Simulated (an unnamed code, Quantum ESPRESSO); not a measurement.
# 1T-ZnF2, 1 layer: response to a perpendicular field, part 6 of 6

Wanted: polarisability and gap of 1T-ZnF2, 1 layer against a perpendicular field.

Quantum ESPRESSO 7.5; plane-wave DFT, RPBE, GBRV ultrasoft pseudopotentials made under PBE; geometry and cross-check by the unnamed code with PAW datasets.

So far. Step 14 (Valence density): The density integrates to 34.000 electrons, as the 34 of the input ask. Step 19 (The same in the unnamed code: field 0.1 V/Å): At 0.1 V/Å the unnamed code's dipole is 0.0112 e Å against 0.0111 from pw.x, under another functional.

## (22) SCF with pw.x, with K_POINTS = [16, 16, 1] and diagonalization = cg

How much does a setting matter? One run is repeated with a change.

Level of this step: plane-wave DFT, RPBE, GBRV ultrasoft pseudopotentials made under PBE (Quantum ESPRESSO 7.5). input_dft overrides the functional of the files.

File f1.w0.in:

```
&control
  prefix = 'f1.w0'
  outdir = './out'
  pseudo_dir = './pseudo'
  calculation = 'scf'
  tprnfor = .true.
  tefield = .true.
  dipfield = .true.
/
&system
  ibrav = 0
  nat = 3
  ntyp = 2
  ecutwfc = 40
  ecutrho = 200
  input_dft = 'rpbe'
  occupations = 'smearing'
  smearing = 'fd'
  degauss = 0.004
  edir = 3
  emaxpos = 0.97
  eopreg = 0.04
  eamp = 0.00194469
/
&electrons
  conv_thr = 1e-09
  mixing_beta = 0.4
  electron_maxstep = 120
  mixing_mode = 'plain'
  diagonalization = 'cg'
/
ATOMIC_SPECIES
  F   18.9984  f_pbe_v1.4.uspp.F.UPF
  Zn  65.3800  zn_pbe_v1.uspp.F.UPF
CELL_PARAMETERS angstrom
  3.17604392247572 0.00000000000000 0.00000000000000
  -1.58802196123786 2.75053472039915 0.00000000000000
  0.00000000000000 0.00000000000000 19.07486515440000
ATOMIC_POSITIONS crystal
  F   0.666666666667 0.333333333333 0.448697117197
  Zn  0.000000000000 0.000000000000 0.500000271217
  F   0.333333333333 0.666666666667 0.551302611587
K_POINTS automatic
  16 16 1 0 0 0
```

Command:

```bash
$ OMP_NUM_THREADS=1 mpirun -n 2 pw.x -nk 2 -in f1.w0.in > f1.w0.out
```

Output:

```text
[banner, memory and clock lines left out]
Program PWSCF v.7.5 starts
[citation notice left out]

[...]
bravais-lattice index     =            0
     lattice parameter (alat)  =       6.0019  a.u.
     unit-cell volume          =    1124.5058 (a.u.)^3
     number of atoms/cell      =            3
     number of atomic types    =            2
     number of electrons       =        34.00
     number of Kohn-Sham states=           21
     kinetic-energy cutoff     =      40.0000  Ry
     charge density cutoff     =     200.0000  Ry
     scf convergence threshold =      1.0E-09
     mixing beta               =       0.4000
     number of iterations used =            8  plain     mixing
     Exchange-correlation= RPBE
                           (   1   4  44   4   0   0   0)

[...]
PseudoPot. # 1 for F  read from file:
     ./pseudo/f_pbe_v1.4.uspp.F.UPF
     Pseudo is Ultrasoft, Zval =  7.0
     Generated by new atomic code, or converted to UPF format
     Using radial grid of  799 points,  4 beta functions with:
                l(1) =   0
                l(2) =   0
                l(3) =   1
                l(4) =   1
     Q(r) pseudized with  8 coefficients,  rinner =    0.950   0.950   0.950

     PseudoPot. # 2 for Zn read from file:
     ./pseudo/zn_pbe_v1.uspp.F.UPF
     Pseudo is Ultrasoft, Zval = 20.0
     Generated by new atomic code, or converted to UPF format
     Using radial grid of  943 points,  6 beta functions with:
                l(1) =   0
                l(2) =   0
                l(3) =   1
                l(4) =   1
                l(5) =   2
                l(6) =   2
     Q(r) pseudized with  8 coefficients,  rinner =    1.100   1.100   1.100
                                                       1.100   1.100

     atomic species   valence    mass     pseudopotential
     F                 7.00    18.99840     F ( 1.00)
     Zn               20.00    65.38000     Zn( 1.00)

     No symmetry found

[...]
number of k points=   130  Fermi-Dirac smearing, width (Ry)=  0.0040

     Number of k-points >= 100: set verbosity='high' to print them.

     Dense  grid:    53821 G-vectors     FFT dimensions: (  27,  27, 180)

     Smooth grid:    38329 G-vectors     FFT dimensions: (  25,  25, 150)

     Initial potential from superposition of free atoms

     starting charge      33.9999, renormalised to      34.0000

     negative rho (up, down):  6.770E-04 0.000E+00

     Adding external electric field

     Computed dipole along edir(3) :
        Dipole                0.0000 Ry au,          0.0000 Debye
        Dipole field          0.0000 Ry au,

        E field amplitude [Ha a.u.]:  1.9447E-03
        Potential amp.        0.1346 Ry
        Total length         34.6044 bohr

     Starting wfcs are   21 randomized atomic wfcs

     Self-consistent Calculation

     iteration #  1     ecut=    40.00 Ry     beta= 0.40
     CG style diagonalization
     ethr =  1.00E-02,  avg # of iterations =  2.5

     negative rho (up, down):  4.874E-04 0.000E+00

     Adding external electric field

     Computed dipole along edir(3) :
        Dipole                0.0139 Ry au,          0.0353 Debye
        Dipole field          0.0002 Ry au,

        E field amplitude [Ha a.u.]:  1.9447E-03
        Potential amp.        0.1238 Ry
        Total length         34.6044 bohr

     total energy              =    -559.03843751 Ry
     estimated scf accuracy    <       0.42796110 Ry

     iteration #  2     ecut=    40.00 Ry     beta= 0.40
[...]
negative rho (up, down):  4.863E-04 0.000E+00

[...]
Dipole                0.0189 Ry au,          0.0480 Debye
[...]
E field amplitude [Ha a.u.]:  1.9447E-03
[...]
total energy              =    -559.14451653 Ry
     estimated scf accuracy    <       0.03550528 Ry

     iteration #  3     ecut=    40.00 Ry     beta= 0.40
[...]
c_bands:  1 eigenvalues not converged
[...]
negative rho (up, down):  5.410E-04 0.000E+00

[...]
Dipole                0.0214 Ry au,          0.0544 Debye
[...]
E field amplitude [Ha a.u.]:  1.9447E-03
[...]
total energy              =    -559.15113295 Ry
     estimated scf accuracy    <       0.00523400 Ry

     iteration #  4     ecut=    40.00 Ry     beta= 0.40
[...]
c_bands:  1 eigenvalues not converged
     c_bands:  1 eigenvalues not converged
     c_bands:  1 eigenvalues not converged
     c_bands:  1 eigenvalues not converged
     c_bands:  1 eigenvalues not converged
     c_bands:  1 eigenvalues not converged
[...]
negative rho (up, down):  5.959E-04 0.000E+00

[...]
Dipole                0.0213 Ry au,          0.0541 Debye
[...]
E field amplitude [Ha a.u.]:  1.9447E-03
[...]
total energy              =    -559.15169472 Ry
     estimated scf accuracy    <       0.00100938 Ry

     iteration #  5     ecut=    40.00 Ry     beta= 0.40
[...]
c_bands:  1 eigenvalues not converged
     c_bands:  1 eigenvalues not converged
     c_bands:  1 eigenvalues not converged
     c_bands:  1 eigenvalues not converged
[...]
negative rho (up, down):  6.023E-04 0.000E+00

[...]
Dipole                0.0209 Ry au,          0.0531 Debye
[...]
E field amplitude [Ha a.u.]:  1.9447E-03
[...]
total energy              =    -559.15182388 Ry
     estimated scf accuracy    <       0.00002916 Ry

     iteration #  6     ecut=    40.00 Ry     beta= 0.40
[...]
negative rho (up, down):  6.071E-04 0.000E+00

[...]
Dipole                0.0209 Ry au,          0.0530 Debye
[...]
E field amplitude [Ha a.u.]:  1.9447E-03
[...]
total energy              =    -559.15183776 Ry
     estimated scf accuracy    <       0.00000568 Ry

     iteration #  7     ecut=    40.00 Ry     beta= 0.40
[...]
negative rho (up, down):  6.088E-04 0.000E+00

[...]
Dipole                0.0210 Ry au,          0.0534 Debye
[...]
E field amplitude [Ha a.u.]:  1.9447E-03
[...]
total energy              =    -559.15183896 Ry
     estimated scf accuracy    <       0.00000054 Ry

     iteration #  8     ecut=    40.00 Ry     beta= 0.40
[...]
negative rho (up, down):  6.099E-04 0.000E+00

[...]
Dipole                0.0210 Ry au,          0.0533 Debye
[...]
E field amplitude [Ha a.u.]:  1.9447E-03
[...]
total energy              =    -559.15183908 Ry
     estimated scf accuracy    <       0.00000004 Ry

     iteration #  9     ecut=    40.00 Ry     beta= 0.40
[...]
negative rho (up, down):  6.109E-04 0.000E+00

[...]
Dipole                0.0209 Ry au,          0.0532 Debye
[...]
E field amplitude [Ha a.u.]:  1.9447E-03
[...]
total energy              =    -559.15183911 Ry
     estimated scf accuracy    <          5.2E-09 Ry

     iteration # 10     ecut=    40.00 Ry     beta= 0.40
[...]
negative rho (up, down):  6.125E-04 0.000E+00

[...]
Dipole                0.0209 Ry au,          0.0532 Debye
[...]
E field amplitude [Ha a.u.]:  1.9447E-03
[...]
End of self-consistent calculation

     Number of k-points >= 100: set verbosity='high' to print the bands.

     the Fermi energy is    -2.9707 ev

!    total energy              =    -559.15183912 Ry
     estimated scf accuracy    <          8.7E-10 Ry
     smearing contrib. (-TS)   =      -0.00000000 Ry
     internal energy E=F+TS    =    -559.15183912 Ry

     The total energy is F=E-TS. E is the sum of the following terms:
     one-electron contribution =   -2518.96018320 Ry
     hartree contribution      =    1261.00976862 Ry
     xc contribution           =     -61.29680703 Ry
     ewald contribution        =     760.09545907 Ry
     electric field correction =      -0.00007657 Ry

     convergence has been achieved in  10 iterations

     Forces acting on atoms (cartesian axes, Ry/au):

     atom    1 type  1   force =    -0.00000008   -0.00000004   -0.01163354
     atom    2 type  2   force =     0.00000011    0.00000017    0.00291767
     atom    3 type  1   force =    -0.00000003   -0.00000014    0.00871587

     Total force =     0.014826     Total SCF correction =     0.000078

[...]
```

Beside the run it was changed from:

```
                     quantity   this run  unchanged run  difference
dipole along the normal (e·Å)    0.01108        0.01108           0
             free energy (eV)  -7607.648      -7607.648     -5.4e-6
               SCF iterations         10              6
```

The free energy moves by -0.0018 meV an atom.

This run starts from superposed atoms, the unchanged one from a saved density, so their iteration counts don't compare.

The physical values in this table stay within 0.05 %.

## (23) A check by hand

α = Δp/E = (0.01108 − (0.00000)) e Å / 0.1 V/Å = 0.1108 e Å²/V; times e/(4πε₀) = 14.40 V Å this is 1.595 Å³. With A = 8.736 Å², 4πα/A = 2.294 Å.

## (24) What came out

```json
{
 "polarisability along the normal, a cell": "1.59 Å³",
 "sheet polarisability 4πα/A": "2.29 Å",
 "dipole without a field": "0 e·Å",
 "Kohn-Sham ionisation potential, upper face": "8.96 eV",
 "gap along the path at 0 V/Å": "4.69 eV",
 "gap along the path at 0.2 V/Å": "4.68 eV",
 "gap along the path at -0.2 V/Å": "4.68 eV"
}
```

In words: The sheet answers a field with a polarisability of 1.59 Å³ a cell, or 4πα/A = 2.29 Å (RPBE, GBRV ultrasoft (made under PBE)). In pw.x the dipole follows the field linearly over the range tried. A perfect conductor 2.29 Å thick would screen alike; the outer atoms lie 1.96 Å apart. At 0.1 V/Å the sheet takes 0.229 eV off the potential drop. At 0.2 V/Å the gap along the path is unchanged within 0.01 eV. Quantum ESPRESSO and the unnamed code give 1.595 and 1.614 Å³ for the polarisability (pw.x from 0 and 0.1 V/Å, the unnamed code from ±0.1 V/Å, under PBE), which agree. The ions stay at their zero-field places, so this is the electrons' response alone. Semilocal gaps are too small, and in strong fields empty levels can belong to the vacuum.

[Logs are printed without paths, hosts, clocks, repeated set-up lines and the standing remarks that a program may print on its own settings, such as how far it seeks lower states.]

[Hosts, paths, dates, database ids (printed as entryN), source tags and the programs' standing remarks are cut or masked in the printed files.]

[Maps of the electrostatic potential energy from the unnamed code leave out the sawtooth potential of an applied field or a dipole correction, so their vacuum need not be flat; planar profiles and work functions include it.]
